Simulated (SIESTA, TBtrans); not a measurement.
# Transport through 21 atomic layers of AlP(001), P-terminated, between Pt(100) leads (relaxed at zero bias, lead layers held), part 3 of 4

Aim: how much does the transmission of 21 atomic layers of AlP(001), P-terminated, between Pt(100) leads (relaxed at zero bias, lead layers held) hang on the level of theory, and what does each level cost? The current runs along the third cell vector; the first and last atoms are layers of the leads.

SIESTA 5.4.2 and TBtrans 5.4.2; PBE, numerical atomic orbitals (DZP), PseudoDojo norm-conserving files converted to PSML; other levels are named step by step (the session's first sound run).

So far. Step 3 (Bulk run of the lead): SIESTA lists orbital radii in bohr. The longest on the lead's atoms, 6.39 bohr, is 3.38 Å, so two such orbitals overlap up to 6.77 Å; the nearest atoms of layers two apart are 10.12 Å apart. The projectors of the pseudopotentials let the Hamiltonian reach a little farther than the overlap. Step 4 (The junction at zero bias, case PBE, DZP, periodic): This run is periodic; the leads' self-energies come in only at the next step.

### 5. T(E) at 0 V, case PBE, DZP, periodic

This step: PBE, numerical atomic orbitals (DZP), PseudoDojo norm-conserving files converted to PSML; Hamiltonian of the periodic cell between leads' self-energies (TBtrans 5.4.2).

With the Hamiltonian fixed, the transmission follows on an energy grid along the real axis; no further self-consistency is needed.

TBT.fdf reads:

```
TS.Voltage 0 eV
TBT.HS DEV.TSHS
%block TBT.k
  8 0 0 0.0
  0 8 0 0.0
  0 0 1 0.0
%endblock TBT.k
%block TBT.Contour.line
  from -1.02 eV to 1.02 eV
  delta 0.04 eV
  method mid-rule
%endblock TBT.Contour.line
TBT.T.Bulk true
TBT.DOS.Gf true
TBT.T.Eig 3
TBT.Elecs.Eta 0.0001 eV
%include DEV.fdf
```

Launch:

```bash
$ OMP_NUM_THREADS=1 mpirun -n 4 tbtrans TBT.fdf > periodic.tbt0.out
```

The log of the run:

```text
[set-up: chosen lines alone; mixer, timer, moment and ruler lines and repeats of a warning are left out throughout]
                           *  WELCOME TO TBtrans  *
reinit: Reading from file TBT.fdf
reinit: System Label: DEV
tbt: Number of transport k-points = 34
tbt: Electronic temperature (reference)             =  300.0000 K
tbt: No applied bias
tbt:           >> Electrodes <<
tbt: >> Left
tbt:   Chemical shift                               =    0.000000 eV
tbt:   Electronic temperature                       =  300.000000 K
tbt:   Electrode self-energy imaginary Eta          =  0.1000E-03 eV
tbt: >> Right
tbt:   Chemical shift                               =    0.000000 eV
tbt:   Electronic temperature                       =  300.000000 K
tbt:   Electrode self-energy imaginary Eta          =  0.1000E-03 eV
ts:              >> TBtrans contour <<
 Left principal cell is perfect!
 Right principal cell is perfect!
Region (31): [A]-device
  [ 9 -- 39 ]
  [ 1 -- 8 ]
  [ 9 -- 14 ]
  [ 40 -- 47 ]
  [ 32 -- 39 ]
Region (6): [TRI] device region
tbt: [memory] sum of electrode and sparse: 17.655 MB
tbt: Estimated file size of DEV.TBT.nc: 5.122 MB
[...]
Currents (ensure entire Fermi function window):
Left -> Right, V [V] / I [A]:  0.00000     V /  0.00000     A
Left -> Right, V [V] / P [W]:  0.00000     V /  0.00000     W
```

Elapsed: 3.2 min, on 4 MPI ranks of Arm Neoverse V1, shared host; peak memory 0.25 GiB.

This step gave:

| Property | Result |
| --- | --- |
| transmission at the Fermi level | 5.91e-6 |
| open channels of the lead | 4.058 |
| conductance | 6.99e-6 G₀ |
| conductance per area | 3.43e9 S/m² |

One spin. Transmission against energy, zero at the Fermi level:

energy (eV), log10 transmission and a bar from the least value:
```
   -1.000       -3.8 ###########
   -0.960       -3.9 ##########
   -0.880       -4.1 ########
   -0.840       -4.2 #######
   -0.800       -4.3 #######
   -0.720       -4.5 #####
   -0.680       -4.6 #####
   -0.640       -4.7 ####
   -0.560       -4.9 ###
   -0.520       -4.9 ##
   -0.440       -5.0 #
   -0.400       -5.1 #
   -0.360       -5.1 #
   -0.280       -5.1 #
   -0.240       -5.0 ##
   -0.200       -5.2 
   -0.120       -5.2 
   -0.080       -5.2 
   -0.040       -5.2 
    0.000       -5.2 
    0.040       -5.1 #
    0.080       -5.0 ##
    0.120       -4.8 ###
    0.200       -4.3 #######
    0.240       -3.8 ###########
    0.280       -3.4 ##############
    0.360       -3.8 ###########
    0.400       -3.5 #############
    0.440       -3.0 #################
    0.480       -1.8 ##########################
    0.520       -2.3 ######################
    0.560       -1.8 #########################
    0.640       -2.5 ####################
    0.680       -2.6 ####################
    0.720       -2.5 ####################
    0.800       -1.2 ##############################
    0.840       -1.2 ##############################
    0.880       -1.4 #############################
    0.960       -1.7 ##########################
    1.000       -1.4 #############################
```

At the mean Fermi level; k in fractions of b1, b2. Transmission by k:

| k1 | k2 | weight | t |
| --- | --- | --- | --- |
| -0.375 | 0 | 0.03125 | 4.09e-6 |
| -0.25 | 0 | 0.03125 | 3.80e-6 |
| -0.125 | 0 | 0.03125 | 5.03e-6 |
| 0 | 0 | 0.01562 | 1.52e-4 |
| 0.5 | 0 | 0.01562 | 4.79e-6 |
| -0.375 | 0.125 | 0.03125 | 2.09e-8 |
| -0.25 | 0.125 | 0.03125 | 1.13e-7 |
| -0.125 | 0.125 | 0.03125 | 2.94e-7 |
| 0 | 0.125 | 0.03125 | 4.59e-6 |
| 0.125 | 0.125 | 0.03125 | 2.94e-7 |
| 0.25 | 0.125 | 0.03125 | 1.13e-7 |
| 0.375 | 0.125 | 0.03125 | 2.09e-8 |
| 0.5 | 0.125 | 0.03125 | 1.18e-8 |
| -0.375 | 0.25 | 0.03125 | 1.15e-6 |
| -0.25 | 0.25 | 0.03125 | 4.76e-6 |
| -0.125 | 0.25 | 0.03125 | 1.15e-7 |
| 0 | 0.25 | 0.03125 | 3.60e-6 |
| 0.125 | 0.25 | 0.03125 | 1.15e-7 |
| 0.25 | 0.25 | 0.03125 | 4.76e-6 |
| 0.375 | 0.25 | 0.03125 | 1.15e-6 |
| 0.5 | 0.25 | 0.03125 | 1.23e-6 |
| -0.375 | 0.375 | 0.03125 | 3.31e-5 |
| -0.25 | 0.375 | 0.03125 | 9.34e-7 |
| -0.125 | 0.375 | 0.03125 | 1.81e-8 |
| 0 | 0.375 | 0.03125 | 3.82e-6 |
| 0.125 | 0.375 | 0.03125 | 1.81e-8 |
| 0.25 | 0.375 | 0.03125 | 9.34e-7 |
| 0.375 | 0.375 | 0.03125 | 3.31e-5 |
| 0.5 | 0.375 | 0.03125 | 3.86e-9 |
| -0.375 | 0.5 | 0.03125 | 1.04e-7 |
| -0.25 | 0.5 | 0.03125 | 1.03e-6 |
| -0.125 | 0.5 | 0.03125 | 1.19e-8 |
| 0 | 0.5 | 0.01562 | 4.82e-6 |
| 0.5 | 0.5 | 0.01562 | 1.23e-9 |

Mulliken DOS an atom, one spin over height of the atomic layer and energy from the Fermi level.

log10 of the mean of each cell in states/eV. Values, 12 rows by 16 columns:
```
 0.3 -0.9 -1.1 -1.2 -1.2 -1.2 -1.2 -1.3 -1.2 -1.2 -1.2 -1.3 -1.2 -0.8 -0.7 -0.7
 0.3 -0.9 -1.2 -1.0 -0.9 -1.0 -1.1 -1.2 -1.0 -0.9 -0.9 -1.1 -1.1 -1.0 -0.8 -0.7
 0.3 -1.0 -1.3 -1.6 -1.7 -1.7 -1.6 -1.6 -1.5 -1.6 -1.7 -1.8 -1.5 -1.0 -0.8 -0.7
 0.3 -0.8 -1.2 -1.5 -1.6 -1.8 -1.9 -2.0 -2.0 -1.7 -1.7 -1.6 -1.4 -0.9 -0.6 -0.6
 0.5 -0.7 -1.1 -1.7 -2.2 -2.5 -2.7 -2.7 -2.6 -2.5 -2.3 -1.9 -1.4 -0.8 -0.5 -0.3
 0.4 -0.7 -1.1 -1.7 -2.2 -2.8 -3.3 -3.6 -3.4 -3.0 -2.5 -1.9 -1.3 -0.8 -0.4 -0.1
 0.2 -0.6 -1.1 -1.8 -2.3 -2.9 -3.3 -3.7 -3.5 -3.0 -2.5 -2.0 -1.4 -0.8 -0.3  0.0
 0.4 -0.7 -1.1 -1.8 -2.3 -2.9 -3.4 -3.7 -3.5 -3.1 -2.6 -2.0 -1.4 -0.9 -0.3  0.0
 0.5 -0.8 -1.3 -2.0 -2.5 -3.0 -3.5 -3.9 -3.7 -3.2 -2.7 -2.2 -1.6 -1.0 -0.3 -0.1
 0.7 -0.8 -1.2 -2.0 -2.5 -3.0 -3.5 -3.8 -3.7 -3.2 -2.7 -2.2 -1.6 -1.0 -0.3 -0.1
 0.4 -0.8 -1.3 -2.1 -2.5 -3.0 -3.4 -3.6 -3.5 -3.1 -2.7 -2.2 -1.6 -1.0 -0.3 -0.1
 0.2 -0.8 -1.4 -2.0 -2.4 -2.9 -3.2 -3.4 -3.3 -3.0 -2.6 -2.2 -1.6 -1.1 -0.4 -0.3
```
Columns: height of the atomic layer (Å) from 8.95 to 45.0 (not evenly spaced); rows upwards: energy from the Fermi level (eV) from -1 to 1.

One spin. Table of open channels of the lead by energy, zero at the Fermi level:

| energy (eV) | open channels of the lead |
| --- | --- |
| -1.000 | 4.00 |
| -0.960 | 3.87 |
| -0.880 | 3.87 |
| -0.840 | 3.81 |
| -0.800 | 3.62 |
| -0.720 | 4.18 |
| -0.680 | 3.93 |
| -0.640 | 4.18 |
| -0.560 | 4.06 |
| -0.520 | 4.06 |
| -0.440 | 4.49 |
| -0.400 | 4.75 |
| -0.360 | 4.81 |
| -0.280 | 4.93 |
| -0.240 | 5.18 |
| -0.200 | 5.18 |
| -0.120 | 5.12 |
| -0.080 | 4.99 |
| -0.040 | 4.80 |
| 0.000 | 4.06 |
| 0.040 | 4.01 |
| 0.080 | 3.32 |
| 0.120 | 3.17 |
| 0.200 | 2.20 |
| 0.240 | 2.20 |
| 0.280 | 2.14 |
| 0.360 | 2.14 |
| 0.400 | 2.14 |
| 0.440 | 1.94 |
| 0.520 | 1.64 |
| 0.560 | 1.64 |
| 0.640 | 1.64 |
| 0.680 | 1.64 |
| 0.720 | 1.64 |
| 0.800 | 1.76 |
| 0.840 | 1.76 |
| 0.880 | 1.89 |
| 0.960 | 1.76 |
| 1.000 | 1.77 |

One spin; device region. Density of states, device against energy, zero at the Fermi level; read off at these points:

| energy (eV) | density of states, device (states/eV) |
| --- | --- |
| -1.000 | 9.98 |
| -0.920 | 8.58 |
| -0.800 | 14.8 |
| -0.720 | 14.7 |
| -0.600 | 20.9 |
| -0.520 | 24.7 |
| -0.440 | 13.9 |
| -0.320 | 14.0 |
| -0.240 | 13.5 |
| -0.160 | 11.9 |
| -0.040 | 11.8 |
| 0.000 | 10.7 |
| 0.040 | 11.5 |
| 0.160 | 13.2 |
| 0.200 | 18.1 |
| 0.240 | 16.0 |
| 0.320 | 10.9 |
| 0.440 | 8.22 |
| 0.520 | 7.44 |
| 0.600 | 10.1 |
| 0.640 | 11.2 |
| 0.720 | 7.10 |
| 0.800 | 11.1 |
| 0.840 | 11.5 |
| 0.920 | 8.93 |
| 1.000 | 8.35 |

Eigenchannel transmission against energy, zero at the Fermi level:

| energy (eV) | channel 1 | channel 2 | channel 3 |
| --- | --- | --- | --- |
| -1.000 | 1.6e-4 | 6.1e-6 | 1.2e-7 |
| -0.920 | 8.9e-5 | 3.3e-6 | 5.9e-8 |
| -0.800 | 4.3e-5 | 1.6e-6 | 2.5e-8 |
| -0.720 | 3.0e-5 | 8.1e-7 | 1.7e-8 |
| -0.600 | 1.6e-5 | 4.1e-7 | 1.1e-8 |
| -0.520 | 1.2e-5 | 1.9e-7 | 9.5e-9 |
| -0.440 | 8.9e-6 | 2.0e-7 | 9.3e-9 |
| -0.320 | 7.0e-6 | 2.0e-7 | 8.1e-9 |
| -0.240 | 9.4e-6 | 3.4e-7 | 5.2e-9 |
| -0.160 | 5.1e-6 | 2.6e-7 | 4.9e-9 |
| -0.040 | 5.8e-6 | 9.8e-8 | 5.2e-9 |
| 0.000 | 5.8e-6 | 1.3e-7 | 5.7e-9 |
| 0.040 | 7.3e-6 | 3.2e-7 | 1.4e-7 |
| 0.160 | 2.4e-5 | 1.1e-6 | 8.6e-8 |
| 0.240 | 1.7e-4 | 2.6e-6 | 8.6e-8 |
| 0.320 | 1.2e-4 | 1.0e-5 | 1.4e-7 |
| 0.440 | 7.6e-4 | 2.5e-4 | 2.2e-7 |
| 0.520 | 0.00360 | 0.00156 | 4.2e-7 |
| 0.600 | 0.0115 | 3.0e-4 | 8.5e-7 |
| 0.720 | 0.00290 | 4.3e-4 | 1.4e-6 |
| 0.800 | 0.0651 | 0.00273 | 1.6e-6 |
| 0.920 | 0.0385 | 0.00246 | 4.1e-7 |
| 1.000 | 0.0433 | 7.4e-4 | 5.3e-7 |

The conductance is 7.0e-6 G0. That is a thermal mean; T at the Fermi level itself gives 5.9e-6 G0, and T(E) is not smooth near it. The largest eigenchannels at the Fermi level pass 5.8e-6 and 1.3e-7 (means over the transverse mesh). The layers next to the electrodes carry up to 15 times the density of states of their neighbours, as a mean over the energy window, which a clean join to the bulk electrodes would not give, so these densities of states aren't the junction's own. In two junctions of this kind that were run again with their own Hamiltonian in the electrode layers, the excess vanished and the conductance moved by 4 and 5 % (one of them with a smaller broadening too); single k-points can move more. A single transverse k-point gives 40 % of T at the Fermi level, so the value hangs on the mesh. By hand: With G0 = 2e²/h = 77.48 µS, G = 7.0e-6 × 77.48 µS = 5.4e-4 µS, a resistance of 1.85 GΩ a cell. Per area that is a resistance of 291 Ω µm². The largest transmission lies at normal incidence, 1.5e-4.

### 6. The junction at zero bias, case basis SZP

This step: PBE, numerical atomic orbitals (SZP), PseudoDojo norm-conserving files converted to PSML; periodic run of the junction (SIESTA 5.4.2).

Changed here: basis SZP. A smaller basis is cheaper as a rule and a larger one more complete; the conductance shows what that is worth. The electrode was run again at this level first.

DEV.fdf reads:

```
SystemLabel DEV
NumberOfAtoms 47
NumberOfSpecies 3
%block ChemicalSpeciesLabel
  1 78 Pt
  2 15 P
  3 13 Al
%endblock ChemicalSpeciesLabel
LatticeConstant 1.0 Ang
%block LatticeVectors
  3.970000 0.000000 0.000000
  0.000000 3.970000 0.000000
  0.000000 0.000000 53.972452
%endblock LatticeVectors
AtomicCoordinatesFormat Ang
%block AtomicCoordinatesAndAtomicSpecies
  0.000000 0.000000 0.992500 1
  1.985000 1.985000 0.992500 1
  1.985000 0.000000 2.977500 1
  0.000000 1.985000 2.977500 1
  0.000000 0.000000 4.962500 1
  1.985000 1.985000 4.962500 1
  1.985000 0.000000 6.947500 1
  0.000000 1.985000 6.947500 1
  -0.000000 0.000000 8.976037 1
  1.985000 1.985000 8.916467 1
  1.985000 0.000000 10.957796 1
  -0.000000 1.985000 11.049663 1
  -0.000000 0.000000 12.400811 2
  1.985000 0.000000 13.784883 3
  1.985000 1.985000 15.128008 2
  0.000000 1.985000 16.498608 3
  0.000000 0.000000 17.863877 2
  1.985000 0.000000 19.222515 3
  1.985000 1.985000 20.576367 2
  0.000000 1.985000 21.931203 3
  0.000000 0.000000 23.285308 2
  1.985000 0.000000 24.639570 3
  1.985000 1.985000 25.993637 2
  0.000000 1.985000 27.347594 3
  -0.000000 0.000000 28.702035 2
  1.985000 0.000000 30.056076 3
  1.985000 1.985000 31.411084 2
  0.000000 1.985000 32.764877 3
  0.000000 0.000000 34.123666 2
  1.985000 0.000000 35.488941 3
  1.985000 1.985000 36.859572 2
  0.000000 1.985000 38.202867 3
  0.000000 0.000000 39.589439 2
  1.985000 -0.000000 40.943264 1
  0.000000 1.985000 41.030694 1
  -0.000000 0.000000 43.017685 1
  1.985000 1.985000 43.079955 1
  1.985000 0.000000 45.055506 1
  0.000000 1.985000 45.036574 1
  0.000000 0.000000 47.024952 1
  1.985000 1.985000 47.024952 1
  1.985000 0.000000 49.009952 1
  0.000000 1.985000 49.009952 1
  0.000000 0.000000 50.994952 1
  1.985000 1.985000 50.994952 1
  1.985000 0.000000 52.979952 1
  0.000000 1.985000 52.979952 1
%endblock AtomicCoordinatesAndAtomicSpecies
XC.Functional GGA
XC.Authors PBE
PAO.BasisSize SZP
PAO.EnergyShift 0.01 Ry
PAO.SplitNorm 0.15
Mesh.Cutoff 300 Ry
ElectronicTemperature 300 K
Spin non-polarized
MaxSCFIterations 200
SCF.MustConverge true
SCF.DM.Tolerance 0.0001
SCF.H.Tolerance 0.001 eV
SCF.Mixer.Method Pulay
SCF.Mixer.Weight 0.05
SCF.Mixer.History 10
WriteMullikenPop 1
%block kgrid.MonkhorstPack
  6 0 0 0.0
  0 6 0 0.0
  0 0 2 0.0
%endblock kgrid.MonkhorstPack
%block TS.Elecs
  Left
  Right
%endblock TS.Elecs
%block TS.Elec.Left
  HS ELEC.TSHS
  DM-init bulk
  chemical-potential Left
  semi-inf-direction -A3
  electrode-position 1
  bulk true
  Eta 0.0001 eV
  Out-of-core true
  tbt.Out-of-core false
%endblock TS.Elec.Left
%block TS.Elec.Right
  HS ELEC.TSHS
  DM-init bulk
  chemical-potential Right
  semi-inf-direction +A3
  electrode-position end -1
  bulk true
  Eta 0.0001 eV
  Out-of-core true
  tbt.Out-of-core false
%endblock TS.Elec.Right
%block TS.ChemPots
  Left
  Right
%endblock TS.ChemPots
%block TS.ChemPot.Left
  mu V/2
  contour.eq
    begin
      C-Left
      T-Left
    end
%endblock TS.ChemPot.Left
%block TS.Contour.C-Left
  part circle
  from -120.0 eV + V/2 to -10 kT + V/2
  points 40
  method g-legendre
%endblock TS.Contour.C-Left
%block TS.Contour.T-Left
  part tail
  from prev to inf
  points 10
  method g-fermi
%endblock TS.Contour.T-Left
%block TS.ChemPot.Right
  mu -V/2
  contour.eq
    begin
      C-Right
      T-Right
    end
%endblock TS.ChemPot.Right
%block TS.Contour.C-Right
  part circle
  from -120.0 eV - V/2 to -10 kT - V/2
  points 40
  method g-legendre
%endblock TS.Contour.C-Right
%block TS.Contour.T-Right
  part tail
  from prev to inf
  points 10
  method g-fermi
%endblock TS.Contour.T-Right
TS.Elecs.Neglect.Principal true
TS.Contours.Eq.Pole 2.5 eV
%block TS.Contours.nEq
  neq
%endblock TS.Contours.nEq
%block TS.Contour.nEq.neq
  part line
  from -|V|/2 - 5 kT to |V|/2 + 5 kT
  delta 0.02 eV
  method mid-rule
%endblock TS.Contour.nEq.neq
Diag.ParallelOverK true
SaveElectrostaticPotential true
DM.UseSaveDM true
SolutionMethod diagon
TS.HS.Save true
```

Launch:

```bash
$ OMP_NUM_THREADS=1 mpirun -n 4 siesta DEV.fdf > szp.scf0.out
```

The log of the run:

```text
[...]
initatomlists: Number of atoms, orbitals, and projectors:     47   527  1210
siesta: k-grid: Number of k-points = 46
Attempting to read DM from file... Failed...
InitMesh: MESH = 48 x 48 x 576 = 1327104
[...]
iscf     Eharris(eV)        E_KS(eV)     FreeEng(eV)     dDmax    Ef(eV) dHmax(eV)
[...]
scf:   74   -95067.208035   -95067.208036   -95067.355621  0.000035 -3.134599  0.001456
   scf:   75   -95067.208038   -95067.208037   -95067.355621  0.000027 -3.134629  0.003567
   scf:   76   -95067.208038   -95067.208038   -95067.355622  0.000041 -3.134702  0.001572
   scf:   77   -95067.208038   -95067.208038   -95067.355622  0.000018 -3.134748  0.000874
[...]
SCF Convergence by DM+H criterion
max |DM_out - DM_in|         :     0.0000180617
max |H_out - H_in|      (eV) :     0.0008736548
SCF cycle converged after 77 iterations
siesta:         Total =  -95067.208038
siesta:         Fermi =      -3.134748
Job completed
```

It took 12 min on 4 MPI ranks; peak memory 1.6 GiB.

This step gave:

- free energy: -95067.3556 eV
- Fermi energy: -3.135 eV
- orbitals: 527
- lead step: 0.01303 eV

Counted from each run's Fermi level, the end layer's on-site energies lie 0.013 eV from those of the bulk electrode, a small step on average. The largest force on an atom between the electrode layers is 0.49 eV/Å.

(Continued in part 4 of 4.)

[Logs are printed without paths, hosts, clocks, repeated set-up lines and the standing remarks that a program may print on its own settings, such as how far it seeks lower states.]

[Hosts, paths, dates, database ids (printed as entryN), source tags and the programs' standing remarks are cut or masked in the printed files.]

[The hand estimate by Mott's formula is printed only where it lies within 25 % of the full integral.]
